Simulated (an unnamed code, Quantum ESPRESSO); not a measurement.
# Screening and band shifts of 2H-CrTe2, 1 layer, part 6 of 6

Wanted: polarisability and gap of 2H-CrTe2, 1 layer against a perpendicular field.

Quantum ESPRESSO 7.5; plane-wave DFT, LDA, GBRV ultrasoft pseudopotentials; geometry and cross-check by the unnamed code with PAW datasets.

So far. Step 14 (Density by pp.x): The density integrates to 26.000 electrons, as the 26 of the input ask. Step 19 (The same in the unnamed code: field 0.1 V/Å): At 0.1 V/Å the unnamed code's dipole is 0.0359 e Å against 0.0359 from pw.x, under another functional.

## Step 22: SCF with pw.x, with mixing_beta = 0.2 and electron_maxstep = 80

A sensitivity test on the input.

Level of this step: plane-wave DFT, LDA, GBRV ultrasoft pseudopotentials (Quantum ESPRESSO 7.5).

Contents of f1.w0.in:

```
&control
  prefix = 'f1.w0'
  outdir = './out'
  pseudo_dir = './pseudo'
  calculation = 'scf'
  tprnfor = .true.
  tefield = .true.
  dipfield = .true.
/
&system
  ibrav = 0
  nat = 3
  ntyp = 2
  ecutwfc = 40
  ecutrho = 200
  occupations = 'smearing'
  smearing = 'fd'
  degauss = 0.004
  edir = 3
  emaxpos = 0.97
  eopreg = 0.04
  eamp = 0.00194469
/
&electrons
  conv_thr = 1e-09
  mixing_beta = 0.2
  electron_maxstep = 80
  mixing_mode = 'plain'
/
ATOMIC_SPECIES
  Te  127.6000  te_lda_v1.uspp.F.UPF
  Cr  51.9961  cr_lda_v1.5.uspp.F.UPF
CELL_PARAMETERS angstrom
  3.48203831534851 -0.00000000000000 -0.00000000000000
  -1.74101915767426 3.01553363804258 -0.00000000000000
  -0.00000000000000 -0.00000000000000 20.15537699810000
ATOMIC_POSITIONS crystal
  Te  0.333333333333 0.666666666667 0.415283855339
  Cr  0.000000000000 -0.000000000000 0.500000010560
  Te  0.333333333333 0.666666666667 0.584716134101
K_POINTS automatic
  12 12 1 0 0 0
```

The run is started by

```sh
$ OMP_NUM_THREADS=1 mpirun -n 4 pw.x -nk 4 -in f1.w0.in > f1.w0.out
```

What it wrote:

```text
[banner, memory and clock lines left out]
Program PWSCF v.7.5 starts
[citation notice left out]

[...]
bravais-lattice index     =            0
     lattice parameter (alat)  =       6.5801  a.u.
     unit-cell volume          =    1428.1876 (a.u.)^3
     number of atoms/cell      =            3
     number of atomic types    =            2
     number of electrons       =        26.00
     number of Kohn-Sham states=           17
     kinetic-energy cutoff     =      40.0000  Ry
     charge density cutoff     =     200.0000  Ry
     scf convergence threshold =      1.0E-09
     mixing beta               =       0.2000
     number of iterations used =            8  plain     mixing
     Exchange-correlation=  SLA  PZ   NOGX NOGC
                           (   1   1   0   0   0   0   0)

[...]
PseudoPot. # 1 for Te read from file:
     ./pseudo/te_lda_v1.uspp.F.UPF
     Pseudo is Ultrasoft + core correction, Zval =  6.0
     Generated by new atomic code, or converted to UPF format
     Using radial grid of  891 points,  5 beta functions with:
                l(1) =   0
                l(2) =   0
                l(3) =   1
                l(4) =   1
                l(5) =   2
     Q(r) pseudized with  6 coefficients,  rinner =    1.800   1.800   1.800
                                                       1.800   1.800

     PseudoPot. # 2 for Cr read from file:
     ./pseudo/cr_lda_v1.5.uspp.F.UPF
     Pseudo is Ultrasoft + core correction, Zval = 14.0
     Generated by new atomic code, or converted to UPF format
     Using radial grid of  857 points,  6 beta functions with:
                l(1) =   0
                l(2) =   0
                l(3) =   1
                l(4) =   1
                l(5) =   2
                l(6) =   2
     Q(r) pseudized with  8 coefficients,  rinner =    0.950   0.950   0.950
                                                       0.950   0.950

     atomic species   valence    mass     pseudopotential
     Te                6.00   127.60000     Te( 1.00)
     Cr               14.00    51.99610     Cr( 1.00)

     No symmetry found

[...]
number of k points=    74  Fermi-Dirac smearing, width (Ry)=  0.0040
[...]
Dense  grid:    68205 G-vectors     FFT dimensions: (  30,  30, 180)

     Smooth grid:    48771 G-vectors     FFT dimensions: (  27,  27, 160)

     Initial potential from superposition of free atoms

     starting charge      24.9996, renormalised to      26.0000

     negative rho (up, down):  2.202E-03 0.000E+00

     Adding external electric field

     Computed dipole along edir(3) :
        Dipole                0.0000 Ry au,          0.0000 Debye
        Dipole field          0.0000 Ry au,

        E field amplitude [Ha a.u.]:  1.9447E-03
        Potential amp.        0.1422 Ry
        Total length         36.5646 bohr

     Starting wfcs are   18 randomized atomic wfcs

     Self-consistent Calculation

     iteration #  1     ecut=    40.00 Ry     beta= 0.20
     Davidson diagonalization with overlap
     ethr =  1.00E-02,  avg # of iterations =  2.5

     negative rho (up, down):  2.246E-03 0.000E+00

     Adding external electric field

     Computed dipole along edir(3) :
        Dipole                0.1174 Ry au,          0.2983 Debye
        Dipole field          0.0010 Ry au,

        E field amplitude [Ha a.u.]:  1.9447E-03
        Potential amp.        0.0667 Ry
        Total length         36.5646 bohr

     total energy              =    -228.59968234 Ry
     estimated scf accuracy    <       0.49851060 Ry

     iteration #  2     ecut=    40.00 Ry     beta= 0.20
[...]
negative rho (up, down):  2.243E-03 0.000E+00

[...]
Dipole               -0.0853 Ry au,         -0.2169 Debye
[...]
E field amplitude [Ha a.u.]:  1.9447E-03
[...]
total energy              =    -228.53455207 Ry
     estimated scf accuracy    <       0.20046887 Ry

     iteration #  3     ecut=    40.00 Ry     beta= 0.20
[...]
negative rho (up, down):  2.271E-03 0.000E+00

[...]
Dipole                0.0777 Ry au,          0.1976 Debye
[...]
E field amplitude [Ha a.u.]:  1.9447E-03
[...]
total energy              =    -228.55838078 Ry
     estimated scf accuracy    <       0.15674814 Ry

     iteration #  4     ecut=    40.00 Ry     beta= 0.20
[...]
negative rho (up, down):  2.104E-03 0.000E+00

[...]
Dipole                0.0728 Ry au,          0.1849 Debye
[...]
E field amplitude [Ha a.u.]:  1.9447E-03
[...]
total energy              =    -228.56568380 Ry
     estimated scf accuracy    <       0.01681826 Ry

     iteration #  5     ecut=    40.00 Ry     beta= 0.20
[...]
negative rho (up, down):  1.996E-03 0.000E+00

[...]
Dipole                0.0528 Ry au,          0.1343 Debye
[...]
E field amplitude [Ha a.u.]:  1.9447E-03
[...]
total energy              =    -228.57837888 Ry
     estimated scf accuracy    <       0.02099116 Ry

     iteration #  6     ecut=    40.00 Ry     beta= 0.20
[...]
negative rho (up, down):  2.017E-03 0.000E+00

[...]
Dipole                0.0721 Ry au,          0.1834 Debye
[...]
E field amplitude [Ha a.u.]:  1.9447E-03
[...]
total energy              =    -228.56126474 Ry
     estimated scf accuracy    <       0.03228266 Ry

[...]
iteration # 13     ecut=    40.00 Ry     beta= 0.20
[...]
negative rho (up, down):  1.935E-03 0.000E+00

[...]
Dipole                0.0677 Ry au,          0.1722 Debye
[...]
E field amplitude [Ha a.u.]:  1.9447E-03
[...]
total energy              =    -228.57067057 Ry
     estimated scf accuracy    <       0.00000040 Ry

     iteration # 14     ecut=    40.00 Ry     beta= 0.20
[...]
negative rho (up, down):  1.936E-03 0.000E+00

[...]
Dipole                0.0678 Ry au,          0.1722 Debye
[...]
E field amplitude [Ha a.u.]:  1.9447E-03
[...]
total energy              =    -228.57067060 Ry
     estimated scf accuracy    <       0.00000004 Ry

     iteration # 15     ecut=    40.00 Ry     beta= 0.20
[...]
negative rho (up, down):  1.936E-03 0.000E+00

[...]
Dipole                0.0677 Ry au,          0.1722 Debye
[...]
E field amplitude [Ha a.u.]:  1.9447E-03
[...]
total energy              =    -228.57067062 Ry
     estimated scf accuracy    <          9.6E-09 Ry

     iteration # 16     ecut=    40.00 Ry     beta= 0.20
[...]
negative rho (up, down):  1.940E-03 0.000E+00

[...]
Dipole                0.0677 Ry au,          0.1722 Debye
[...]
E field amplitude [Ha a.u.]:  1.9447E-03
[...]
End of self-consistent calculation

          k = 0.0000 0.0000 0.0000 (  6161 PWs)   bands (ev):

   -71.1297 -42.8664 -42.8294 -42.8294 -13.4297 -12.4093  -5.4379  -2.1397
    -1.6554  -1.6554  -1.0647  -1.0647  -0.6688   2.6380   2.6380   2.6506
     2.6506

          k = 0.0000 0.0962 0.0000 (  6157 PWs)   bands (ev):

   -71.1295 -42.8660 -42.8315 -42.8299 -13.3329 -12.3257  -5.3390  -2.1760
    -1.8687  -1.6128  -1.1569  -1.0848  -0.6768   2.0500   2.1184   2.4128
     2.6297

[...]
the Fermi energy is    -0.1559 ev

!    total energy              =    -228.57067062 Ry
     estimated scf accuracy    <          2.8E-10 Ry
     smearing contrib. (-TS)   =      -0.00003471 Ry
     internal energy E=F+TS    =    -228.57063592 Ry

     The total energy is F=E-TS. E is the sum of the following terms:
     one-electron contribution =    -981.95566615 Ry
     hartree contribution      =     491.91324680 Ry
     xc contribution           =     -51.03373290 Ry
     ewald contribution        =     312.50573941 Ry
     electric field correction =      -0.00022307 Ry

     convergence has been achieved in  16 iterations

     negative rho (up, down):  1.940E-03 0.000E+00

     Forces acting on atoms (cartesian axes, Ry/au):

     atom    1 type  1   force =    -0.00000009   -0.00000008    0.01974676
     atom    2 type  2   force =     0.00000020    0.00000018   -0.00054639
     atom    3 type  1   force =    -0.00000010   -0.00000010   -0.01920036

     Total force =     0.027548     Total SCF correction =     0.000015

[...]
```

Beside the run it was changed from:

| quantity | this run | unchanged run | difference |
| --- | --- | --- | --- |
| dipole along the normal (e·Å) | 0.03585 | 0.03585 | 0 |
| free energy (eV) | -3109.862 | -3109.862 | 0 |
| SCF iterations | 16 | 11 |  |

The free energy moves by +0 meV an atom.

This run starts from superposed atoms, the unchanged one from a saved density, so their iteration counts don't compare.

The physical values in this table stay within 0.05 %.

## Step 23: By hand

α = Δp/E = (0.03585 − (0.00000)) e Å / 0.1 V/Å = 0.3585 e Å²/V; times e/(4πε₀) = 14.40 V Å this is 5.162 Å³. With A = 10.500 Å², 4πα/A = 6.178 Å.

## Step 24: Summary of results

```json
{"polarisability along the normal, a cell": "5.16 Å³", "sheet polarisability 4πα/A": "6.18 Å", "dipole without a field": "0 e·Å", "Kohn-Sham ionisation potential, upper face": "5.09 eV", "gap along the path at 0 V/Å": "0.51 eV", "gap along the path at 0.2 V/Å": "0.51 eV", "gap along the path at -0.2 V/Å": "0.51 eV"}
```

In words: The sheet answers a field with a polarisability of 5.16 Å³ a cell, or 4πα/A = 6.18 Å (LDA, GBRV ultrasoft). In pw.x the dipole follows the field linearly over the range tried. A perfect conductor 6.18 Å thick would screen alike; the outer atoms lie 3.41 Å apart. At 0.1 V/Å the sheet takes 0.618 eV off the potential drop. At 0.2 V/Å the gap along the path is unchanged within 0.01 eV. Quantum ESPRESSO and the unnamed code give 5.163 and 5.169 Å³ for the polarisability (pw.x from 0 and 0.1 V/Å, the unnamed code from ±0.1 V/Å, under PBE), which agree. The ions stay at their zero-field places, so this is the electrons' response alone. Semilocal gaps are too small, and in strong fields empty levels can belong to the vacuum. Spin-orbit coupling is left out; depending on the atoms that carry the levels of interest, it can split and shift them by tens to hundreds of meV. The runs have no spin polarisation, although Cr can carry a moment.

[Logs are printed without paths, hosts, clocks, repeated set-up lines and the standing remarks that a program may print on its own settings, such as how far it seeks lower states.]

[Hosts, paths, dates, database ids (printed as entryN), source tags and the programs' standing remarks are cut or masked in the printed files.]

[Maps of the electrostatic potential energy from the unnamed code leave out the sawtooth potential of an applied field or a dipole correction, so their vacuum need not be flat; planar profiles and work functions include it.]
